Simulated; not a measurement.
# LaH3 (model cell, started as ReO3 type): a soft mode frozen in

Aim: this structure of LaH3 (model cell, started as ReO3 type) is to be tested for unstable modes, and one is followed downhill.

Method: DFT PBE, scalar-relativistic, plane waves, PAW.

The structure was built from a prototype and need not be the compound's stable phase.

### 1. The structure

Symmetry: Pm-3m, No. 221, cubic system. The conventional cell has a = 4.631 Å, b = 4.631 Å, c = 4.631 Å, α = 90.00°, β = 90.00°, γ = 90.00°. Nearest to La lie 6 H at 2.32 Å. H has 2 La at 2.32 Å nearest. Farther neighbours are not listed.

### 2. Response at finite wavevector

The cell comes from relaxations at this level that are not shown. Stability and thermal properties need the whole zone. Linear response on a 4×4×4 q mesh gives force constants as far as a supercell of that size would, and the tensors from the zone-centre run are typed in so that the long-range dipole term is interpolated apart.

input.yaml reads:

```yaml
crystal:
  lattice:
    - [4.6307254112, 0.0, 0.0]
    - [0.0, 4.6307254112, 0.0]
    - [0.0, 0.0, 4.6307254112]
  atoms:
    - { symbol: La, position: [0.0, 0.0, 0.0] }
    - { symbol: H, position: [0.5, 0.0, 0.0] }
    - { symbol: H, position: [0.0, 0.5, 0.0] }
    - { symbol: H, position: [0.0, 0.0, 0.5] }
kpoints:
  mp_grid: { grid: [8, 8, 8] }
hamiltonian:
  xc: pbe
scf:
  occupations: { method: fixed }
output:
  eigenvalues: true
phonons:
  method: dfpt
  qmesh: [4, 4, 4]
  temperatures: { t_max: 1000, t_step: 50 }
  qpath:
    path:
      - [[0.0, 0.0, 0.0], [0.0, 0.5, 0.0], [0.5, 0.5, 0.0], [0.0, 0.0, 0.0], [0.5, 0.5, 0.5], [0.0, 0.5, 0.0]]
      - [[0.5, 0.5, 0.5], [0.5, 0.5, 0.0]]
    npoints: 10
  non_analytic_term:
    high_frequency_dielectric_tensor: [[3.1192, 0.0, 0.0], [0.0, 3.1192, 0.0], [0.0, 0.0, 3.1192]]
    born_effective_charges:
      - { species: La, tensor: [[3.2115, 0.0, 0.0], [0.0, 3.2115, 0.0], [0.0, 0.0, 3.2115]] }
      - { species: H, tensor: [[-1.8968, 0.0, 0.0], [0.0, -0.6573, 0.0], [0.0, 0.0, -0.6573]] }
      - { species: H, tensor: [[-0.6573, 0.0, 0.0], [0.0, -1.8968, 0.0], [0.0, 0.0, -0.6573]] }
      - { species: H, tensor: [[-0.6573, 0.0, 0.0], [0.0, -0.6573, 0.0], [0.0, 0.0, -1.8968]] }
    source: "zone-centre run at this cell"
```

Started as:

```sh
$ dft run input.yaml --threads 4 --pin off --max-ram 7168MiB --backend cpu --events-out ev --progress --plain --runs-dir out
```

Numbers of over 12 decimals in the logs are rounded to 6 here.

Log:

```text
Engine: dft, aarch64-unknown-linux-gnu
Pseudopotentials: kind: paw
Pseudopotential: La, paw, valence charge 11, recommended cutoff 420 eV (normal), La.paw
Pseudopotential: H, paw, valence charge 1, recommended cutoff 420 eV (normal), H.paw
Functional definition: PBE
  parameter kappa = 0.804
  parameter beta = 0.066725
  exchange = pbe_x(kappa = kappa, mu = beta*pi^2/3)
  correlation = pbe_c(beta = beta)
Crystal: 4 atoms, lattice volume = 99.300 Å³
Basis set: ecut = 420 eV, 1935 PW (Γ), exchange–correlation on 64×64×64 points (8 copies of the dense FFT grid, shifted against one another)
Bands: 11, of which v1, the nominal top of the filled ones, is band 7 counted from 1 (6 counted from 0)
Symmetry: 48 space group operations
k-points: 35 of 512
Non-local potential: La, projectors of the file, l = 0: 3, l = 1: 2, l = 2: 2, l = 3: 3
Non-local potential: H, projectors of the file, l = 0: 2, l = 1: 1
PAW form: soft (Blöchl's): semilocal exchange-correlation on the pseudo side does not see the compensation charge
PAW one-centre angular grid: La, 590 points (default); XC on 64 Gauss nodes
PAW one-centre angular grid: H, 110 points (default); XC on 64 Gauss nodes
Initial density: superposition of atomic densities (neutral atoms: chi_scale 0, normalization atom), corrected by the library's trained network
Initial wavefunctions: pseudopotential atomic-orbital guess
Functional: x = pbe(κ = 0.804, μ = 0.219515), c = pbe(β = 0.066725)
SCF iter   1: F=—  HF=-6298.239730 eV  |F-HF|=—  |Δ(HF+E_count)|=         —  Δρ=7.32e-3  dr2=6.16e-2  ethr=1.77e-3  ⟨swp⟩=3.1  Hψ=1838  notcnv=0  defer=2
preconditioner: auto → Resta (q_TF=auto, 1.968 Å⁻¹)  ε∞=5.1  [insulator: Δε(μ)=2.283 eV  Ē_g=4.520 eV  n_scr=18 (ndim 8)  ℏωp=9.1 eV  f_vac=0.145  ε∞_Penn≈5.1  vacuum switching on, ρ_ref=1.5e-3 e/Å³]
SCF iter   2: F=—  HF=-6298.223978 eV  |F-HF|=—  |Δ(HF+E_count)|=   1.58e-2  Δρ=2.84e-3  dr2=1.20e-2  ethr=4.40e-4  ⟨swp⟩=3.8  Hψ=1022  notcnv=0  defer=31
SCF iter   3: F=—  HF=-6298.222455 eV  |F-HF|=—  |Δ(HF+E_count)|=   1.52e-3  Δρ=8.46e-4  dr2=2.02e-3  ethr=8.54e-5  ⟨swp⟩=2.5  Hψ=598  notcnv=0  defer=46
SCF iter   4: F=—  HF=-6298.222664 eV  |F-HF|=—  |Δ(HF+E_count)|=   2.08e-4  Δρ=1.99e-4  dr2=7.90e-5  ethr=1.45e-5  ⟨swp⟩=2.7  Hψ=624  notcnv=0  defer=55
SCF iter   5: F=—  HF=-6298.222817 eV  |F-HF|=—  |Δ(HF+E_count)|=   1.54e-4  Δρ=6.40e-5  dr2=5.81e-6  ethr=5.64e-7  ⟨swp⟩=2.3  Hψ=654  notcnv=0  defer=56
SCF iter   6: F=—  HF=-6298.222834 eV  |F-HF|=—  |Δ(HF+E_count)|=   1.62e-5  Δρ=1.17e-5  dr2=2.56e-7  ethr=4.15e-8  ⟨swp⟩=2.5  Hψ=641  notcnv=0  defer=20
SCF iter   7: F=—  HF=-6298.222835 eV  |F-HF|=—  |Δ(HF+E_count)|=   1.16e-6  Δρ=2.93e-6  dr2=9.71e-9  ethr=1.83e-9  ⟨swp⟩=2.0  Hψ=497  notcnv=0  defer=1
SCF iter   8: F=—  HF=-6298.222835 eV  |F-HF|=—  |Δ(HF+E_count)|=   6.75e-8  Δρ=4.34e-7  dr2=2.35e-10  ethr=6.93e-11  ⟨swp⟩=2.0  Hψ=534  notcnv=0  defer=1
SCF iter   9: F=-6298.222835 eV  HF=-6298.222835 eV  |F-HF|=5.64e-11  |Δ(HF+E_count)|=   2.01e-9  Δρ=8.29e-8  dr2=5.71e-12  ethr=1.00e-12  ⟨swp⟩=5.6  Hψ=2469  notcnv=0
SCF 1 converged in 9 iterations: F = -6298.222835 eV  dr2 = 5.71e-12
  greatest PAW one-centre occupation: 0.973 electrons in one spin orbital (limit 2), on the La atom at site 0 (counted from 0), in its partial waves of l = 0
NSCF: frozen V_eff on 35 k-points
NSCF: frozen V_eff on 125 k-points
DFPT response loops at q = (0, 0, 0) (fractional): preconditioner auto → none (the input reference at scf.mixing.eps_inf says where Resta's filter doesn't serve); β = 0.50; Broyden in place of MSR1
NSCF: frozen V_eff on 400 k-points
DFPT response loops at q = (0, 0, 0.25) (fractional): mixed as the last ones told, above
NSCF: frozen V_eff on 250 k-points
DFPT response loops at q = (0, 0, -0.5) (fractional): mixed as the last ones told, above
NSCF: frozen V_eff on 640 k-points
DFPT response loops at q = (0, 0.25, 0.25) (fractional): mixed as the last ones told, above
NSCF: frozen V_eff on 400 k-points
DFPT response loops at q = (0, 0.25, -0.5) (fractional): mixed as the last ones told, above
NSCF: frozen V_eff on 250 k-points
DFPT response loops at q = (0, -0.5, -0.5) (fractional): mixed as the last ones told, above
NSCF: frozen V_eff on 1024 k-points
DFPT response loops at q = (0.25, 0.25, 0.25) (fractional): mixed as the last ones told, above
NSCF: frozen V_eff on 640 k-points
DFPT response loops at q = (0.25, 0.25, -0.5) (fractional): mixed as the last ones told, above
NSCF: frozen V_eff on 400 k-points
DFPT response loops at q = (0.25, -0.5, -0.5) (fractional): mixed as the last ones told, above
NSCF: frozen V_eff on 250 k-points
DFPT response loops at q = (-0.5, -0.5, -0.5) (fractional): mixed as the last ones told, above
SCF converged after 9 iterations
Free energy (F): -6298.222835 eV
Harris-Foulkes:  -6298.222835 eV  (|F-HF|=5.64e-11)
Internal energy: -6298.222835 eV  (E = F + TS)
E sigma→0 (E₀):  -6298.222835 eV
Fermi energy:    0.765090 eV
--- Per-component energies (eV) ---
  E_band       = -150.419345
  E_kinetic    = 229.224186
  E_local      = -731.428249  (includes V_loc(G=0)·N_el)
  E_nonlocal   = 101.055828
  E_hartree    = 248.618743
  E_xc         = -164.527509
  E_vxc        = -179.675630  (∫ρ·V_xc dr)
  E_paw        = -5418.868563  (= ΣΔE_a)
  E_vpaw       = -66.829240  (= ΣTr[D̂ρ^β])
  E_aug_tail   = -0.003717  (compensation charges beyond the density's cutoff)
  E_ewald      = -562.293553
  E_smearing   = -0.000000  (= −TS)
  E_closure    = 0.000000  (closes the sum)
  Σ components = -6298.222835   (vs F -6298.222835, Δ=0.00e0)
--- Band table (eV; the first three rows and the last of 35) ---
  k-point 0: bands = [... 3 lower, -14.3197, -1.8632, -1.2082, -1.2082, 3.9834, 3.9834, 3.9834, 4.0046]
  k-point 1: bands = [... 3 lower, -14.3185, -1.7712, -1.1973, -1.0607, 3.9757, 3.9858, 3.9871, 3.9871]
  k-point 2: bands = [... 3 lower, -14.3157, -1.6185, -1.1705, -0.5729, 3.9364, 3.9564, 3.9932, 3.9932]
  k-point 34: bands = [... 3 lower, -14.4902, 0.7651, 0.7651, 0.7651, 3.3175, 3.3175, 3.3175, 3.9511]
--- Phonons (Γ-DFPT): 3 representative perturbations + reference (Σ response iterations 9) ---
  ASR residual: 1.078e-4 → 0.000e0 eV/Å²; symmetrization residual: 1.083e-7 eV/Å²
  ASR residual per site (eV/Å²): 1.08e-4 1.49e-5 1.49e-5 1.49e-5
  Γ frequencies (cm⁻¹): -254.33 -254.33 -254.33 0.00 0.00 0.00 46.31 46.31 46.31 1140.25 1140.25 1140.25
--- Phonons (arbitrary-q DFPT): 10 irreducible q on the 4×4×4 mesh ---
  q = [0.0000, 0.0000, 0.0000] (star 1, of the zone-centre solve; hermiticity 4.53e-8, symmetrization 1.58e-12): -254.33 -254.33 -254.33 -0.00 0.00 0.00 46.31 46.31 46.31 1140.25 1140.25 1140.25
  q = [0.0000, 0.0000, 0.2500] (star 6, 7 solved perturbations in 1240 linear systems a pass and spin channel, the states on 200 of 512 k-point pairs; hermiticity 2.96e-8, symmetrization 1.66e-13): -204.23 -204.23 -189.46 -20.21 -20.21 79.09 224.70 224.70 403.22 1139.84 1139.84 1429.23
  q = [0.0000, 0.0000, -0.5000] (star 3, 7 solved perturbations in 775 linear systems a pass and spin channel, the states on 125 of 512 k-point pairs; hermiticity 2.73e-8, symmetrization 6.38e-10): -200.16 -200.16 -92.74 -28.21 -28.21 104.92 338.60 338.60 456.46 1139.42 1139.42 1470.03
  q = [0.0000, 0.2500, 0.2500] (star 12, 7 solved perturbations in 1960 linear systems a pass and spin channel, the states on 320 of 512 k-point pairs; hermiticity 4.23e-8, symmetrization 1.73e-14): -163.27 -29.14 49.23 79.02 154.37 157.65 200.97 237.03 480.61 1139.47 1254.51 1448.08
  q = [0.0000, 0.2500, -0.5000] (star 12, 12 solved perturbations on 200 of 512 k-point pairs; hermiticity 2.85e-8, symmetrization 1.09e-8): -43.80 -35.97 35.85 106.40 148.16 191.42 292.91 333.31 533.14 1139.09 1281.25 1482.53
  q = [0.0000, -0.5000, -0.5000] (star 3, 7 solved perturbations in 775 linear systems a pass and spin channel, the states on 125 of 512 k-point pairs; hermiticity 1.43e-8, symmetrization 5.11e-9): -40.24 92.48 92.48 136.80 259.61 259.61 327.94 327.94 581.88 1138.76 1340.81 1505.29
  q = [0.2500, 0.2500, 0.2500] (star 8, 3 solved perturbations in 1088 linear systems a pass and spin channel, the states on 512 of 512 k-point pairs; hermiticity 2.81e-8, symmetrization 4.43e-14): -148.79 12.80 12.80 88.25 88.25 91.66 382.44 382.44 493.80 1254.34 1254.34 1465.80
  q = [0.2500, 0.2500, -0.5000] (star 12, 7 solved perturbations in 1960 linear systems a pass and spin channel, the states on 320 of 512 k-point pairs; hermiticity 3.13e-8, symmetrization 3.22e-9): -88.99 14.25 84.52 87.04 107.01 182.46 398.87 464.19 533.56 1254.18 1295.80 1495.48
  q = [0.2500, -0.5000, -0.5000] (star 6, 7 solved perturbations in 1240 linear systems a pass and spin channel, the states on 200 of 512 k-point pairs; hermiticity 2.03e-8, symmetrization 1.33e-9): 82.64 90.56 90.56 133.40 142.98 142.98 480.93 480.93 566.29 1270.79 1340.73 1516.71
  q = [-0.5000, -0.5000, -0.5000] (star 1, 3 solved perturbations in 275 linear systems a pass and spin channel, the states on 125 of 512 k-point pairs; hermiticity 7.76e-9, symmetrization 3.87e-9): 121.10 121.10 121.10 129.91 129.91 129.91 550.23 550.23 550.23 1340.65 1340.65 1534.21
  sum rule: each row above includes the acoustic sum rule's correction from the zone centre's row sums; it moved no ω² by more than (2.00 cm⁻¹)²
  mesh force constants: q→R imaginary residual 4.02e-43; ASR residual 1.078e-4 → 0.000e0 eV/Å²; symmetrization residual 5.329e-15 eV/Å²
  interpolated dispersion: 63 rows × 12 modes
  density of states and harmonic sums: on the 16×16×16 q-mesh, interpolated from the force constants of a 4×4×4 supercell (with the dipole–dipole term of supplied tensors)
  largest difference from the sums on the solved wave vectors: F 1.02e-2 eV, S 1.62e-5 and C_V 6.70e-6 eV/K
  zero-point energy: 0.342837 eV/cell   skipped modes (ω ≤ 0): 325, of them read as no rigid motion or as one in doubt: 322 (1.875e0 modes/cell left out, lowest -254.33 cm⁻¹)   left out of the sums: 1.56e-1 of the cell's modes: C_V's classical limit lies that fraction below 3 k_B per atom; for a crystal, a wire or a layer, F and S can be off by more, and a phonons.interpolated_qmesh denser along its periods is the remedy for the sampling
```

Run time: 3.6 min. Hardware: 4 threads of Arm Neoverse V2, shared host; peak memory 1.5 GiB; 14 min of CPU time.

Reading the cycles: dr2 is the Hartree energy of the density residual (eV), the measure of convergence; HF is the Harris–Foulkes estimate of the energy, which meets the free energy F at convergence.

Numbers from this step:

```yaml
gap_on_the_k_mesh: 2.199 eV
volume_per_atom: 24.82 Å³
sum_rule_residual_before_enforcement: 1.08e-4 eV/Å²
lowest_frequency_on_the_path: -254.3 cm⁻¹
point_group: m-3m
highest_frequency_on_the_path_or_at_a_solved_wavevector: 1534 cm⁻¹
highest_optical_mode_at_the_zone_centre_no_lo_to_term: 1140 cm⁻¹
lowest_optical_zone_centre_mode: -254.3 cm⁻¹
lowest_mode_on_the_q_mesh_acoustic_modes_at_gamma_apart: -254.3 cm⁻¹
```

Frequencies (cm⁻¹) solved at each irreducible wavevector; negative means imaginary. Frequencies by wavevector, by row:

```
q in reciprocal lattice units  star  mode 1  mode 2  mode 3  mode 4  mode 10  mode 11  mode 12
                        0 0 0     1  -254.3  -254.3  -254.3       0     1140     1140     1140
                     0 0 0.25     6  -204.2  -204.2  -189.5   -20.2     1140     1140     1429
                     0 0 -0.5     3  -200.2  -200.2   -92.7   -28.2     1139     1139     1470
                  0 0.25 0.25    12  -163.3   -29.1    49.2      79     1140     1254     1448
                  0 0.25 -0.5    12   -43.8     -36    35.9   106.4     1139     1281     1482
                  0 -0.5 -0.5     3   -40.2    92.5    92.5   136.8     1139     1341     1505
               0.25 0.25 0.25     8  -148.8    12.8    12.8    88.2     1254     1254     1466
               0.25 0.25 -0.5    12     -89    14.2    84.5      87     1254     1296     1496
               0.25 -0.5 -0.5     6    82.6    90.6    90.6   133.4     1271     1341     1517
               -0.5 -0.5 -0.5     1   121.1   121.1   121.1   129.9     1341     1341     1534
```

Interpolated from a 4×4×4 q mesh, with the LO-TO term (at Γ the limit along the path; where Γ stands inside the path, tables give the limit on arrival). Phonon branches along the path, in cm⁻¹:

```
    point  branch 1  branch 2  branch 3  branch 4  branch 9  branch 10  branch 11  branch 12
        Γ      -254      -254      -254         0       321       1140       1140       1384
  halfway      -204      -204      -190       -20       403       1140       1140       1429
        X      -200      -200       -93       -28       456       1139       1139       1470
  halfway       -44       -36        36       106       533       1139       1281       1482
        M       -40        92        92       137       582       1139       1341       1505
  halfway      -163       -29        49        79       481       1140       1254       1448
        Γ      -254      -254      -254         0       321       1140       1140       1384
  halfway      -149        13        13        88       494       1254       1254       1466
        R       121       121       121       130       550       1341       1341       1534
  halfway       -89        14        84        87       534       1254       1296       1496
        X      -200      -200       -93       -28       456       1139       1139       1470
jump to R       121       121       121       130       550       1341       1341       1534
  halfway        83        91        91       133       566       1271       1341       1517
        M       -40        92        92       137       582       1139       1341       1505
```

Symmetry leaves 10 wavevectors to solve. The lowest mode among them, the acoustic zeros apart, lies at Γ and is imaginary, 254.3i cm⁻¹, so the energy falls along it.

### 3. The mode frozen in, largest atomic shift 0 Å

The mode followed lies at Γ with frequency 254.3i cm⁻¹ and is 3-fold degenerate, the softest among the wavevectors solved. At small amplitude the distorted cell has space group no. 115 by a symmetry search on the positions. The undistorted cell that holds it gives the zero of energy on the same k mesh.

input.yaml, the sections that differ from step 2:

```yaml
scf:
  occupations: { method: gaussian, width: 0.02 }
output:
  forces: true
  stress: true
  eigenvalues: true
# crystal, kpoints, hamiltonian: as in step 2
# phonons: removed
```

Log:

```text
[...]
Crystal: 4 atoms, lattice volume = 99.300 Å³
Basis set: ecut = 420 eV, 1935 PW (Γ), exchange–correlation on 64×64×64 points (8 copies of the dense FFT grid, shifted against one another)
Bands: 11, of which v1, the nominal top of the filled ones, is band 7 counted from 1 (6 counted from 0)
Symmetry: 48 space group operations
[...]
k-points: 35 of 512
[...]
--- Band table (eV; the first three rows and the last of 35) ---
  k-point 0: bands = [... 3 lower, -14.3197, -1.8631, -1.2082, -1.2082, 3.9835, 3.9835, 3.9835, 4.0046]
  k-point 1: bands = [... 3 lower, -14.3185, -1.7711, -1.1972, -1.0606, 3.9757, 3.9858, 3.9871, 3.9871]
  k-point 2: bands = [... 3 lower, -14.3157, -1.6184, -1.1705, -0.5729, 3.9364, 3.9564, 3.9932, 3.9932]
  k-point 34: bands = [... 3 lower, -14.4902, 0.7651, 0.7651, 0.7651, 3.3176, 3.3176, 3.3176, 3.9512]
[key lines of the parts left out:]
SCF converged after 7 iterations
Free energy (F): -6298.222835 eV
Fermi energy:    1.864364 eV
P = ⅓ Tr σ = -0.0038 GPa (-0.038 kbar)
```

The job ended after 0.65 s (4 threads; peak memory 0.37 GiB; 2.1 s of CPU time).

This step gave:

```yaml
pressure: -0.003839 GPa
energy_from_the_undistorted_cell: 0 meV/atom
```

At this level the gap is 2.20 eV on the k-mesh of the self-consistent run, which can miss the band edges.

### 4. The mode frozen in, largest atomic shift 0.32 Å

The atoms are moved along the unstable eigenvector, the largest shift by 0.32 Å, with the cell fixed.

input.yaml, the sections that differ from step 3:

```yaml
crystal:
  lattice:
    - [4.6307254112, 0.0, 0.0]
    - [0.0, 4.6307254112, 0.0]
    - [0.0, 0.0, 4.6307254112]
  atoms:
    - { symbol: La, position: [0.0, 0.0, 0.0] }
    - { symbol: H, position: [0.5, 0.0691036439, 0.0] }
    - { symbol: H, position: [0.0, 0.5, 0.0] }
    - { symbol: H, position: [0.0, -0.0691036439, 0.5] }
# kpoints, hamiltonian, scf, output: as in step 3
```

Log:

```text
[...]
Crystal: 4 atoms, lattice volume = 99.300 Å³
Basis set: ecut = 420 eV, 1935 PW (Γ), exchange–correlation on 64×64×64 points (8 copies of the dense FFT grid, shifted against one another)
Bands: 11, of which v1, the nominal top of the filled ones, is band 7 counted from 1 (6 counted from 0)
Symmetry: 8 space group operations
[...]
k-points: 75 of 512 (time reversal used)
[...]
--- Band table (eV; the first three rows and the last of 75) ---
  k-point 0: bands = [... 3 lower, -14.3510, -1.8717, -1.1313, -1.0879, 3.8959, 3.9049, 3.9049, 3.9342]
  k-point 1: bands = [... 3 lower, -14.3493, -1.7822, -1.0913, -0.9799, 3.8905, 3.9044, 3.9111, 3.9200]
  k-point 2: bands = [... 3 lower, -14.3462, -1.6224, -1.0608, -0.5426, 3.8594, 3.8879, 3.9145, 3.9251]
  k-point 74: bands = [... 3 lower, -14.5164, 0.6135, 0.6135, 0.8105, 3.2942, 3.4438, 3.4438, 3.8747]
[key lines of the parts left out:]
SCF converged after 7 iterations
Free energy (F): -6298.236287 eV
Fermi energy:    1.874199 eV
P = ⅓ Tr σ = -0.6882 GPa (-6.882 kbar)
```

The job ended after 1.8 s (4 threads; peak memory 0.44 GiB; 6.7 s of CPU time).

Numbers from this step:

```yaml
pressure: -0.6882 GPa
gap_on_the_k_mesh: 2.127 eV
energy_from_the_undistorted_cell: -3.363 meV/atom
```

The energy, extrapolated to zero smearing, is -3.36 meV/atom against the undistorted cell.

The run ends at a pressure of -0.69 GPa, with forces up to 0.011 eV/Å.

### 5. Energy along the mode, all amplitudes (two of the runs are shown above)

An imaginary frequency means negative curvature, so the energy should fall and then rise again as anharmonic terms take over.

Numbers from this step:

```yaml
depth_at_the_lowest_point_sampled: 3.363 meV/atom
largest_atomic_shift_at_that_point: 0.32 Å
```

The energy from the parent by largest atomic shift:

```
largest atomic shift (Å)  energy from the parent (meV/atom)
                   0.000                                  0
                   0.040                             -0.095
                   0.080                             -0.372
                   0.140                              -1.06
                   0.220                              -2.25
                   0.320                              -3.36
                   0.450                              -2.16
                   0.600                               6.57
```

Displacement at unit largest shift by atom:

```
atom  x (Å)  y (Å)  z (Å)  size
 La1   0.00   0.00   0.00  0.00
  H2   0.00   1.00   0.00  1.00
  H3   0.00   0.00   0.00  0.00
  H4   0.00  -1.00   0.00  1.00
```

The lowest of the steps tried is at 0.32 Å, 3.36 meV/atom below the parent; the bottom of the well need not coincide with a step.

(Part 1 of 3 ends here.)

[Logs are printed without paths, hosts, clocks, repeated set-up lines and the standing remarks that a program may print on its own settings, such as how far it seeks lower states.]

[Hosts, paths, dates, database ids (printed as entryN), source tags and the programs' standing remarks are cut or masked in the printed files.]
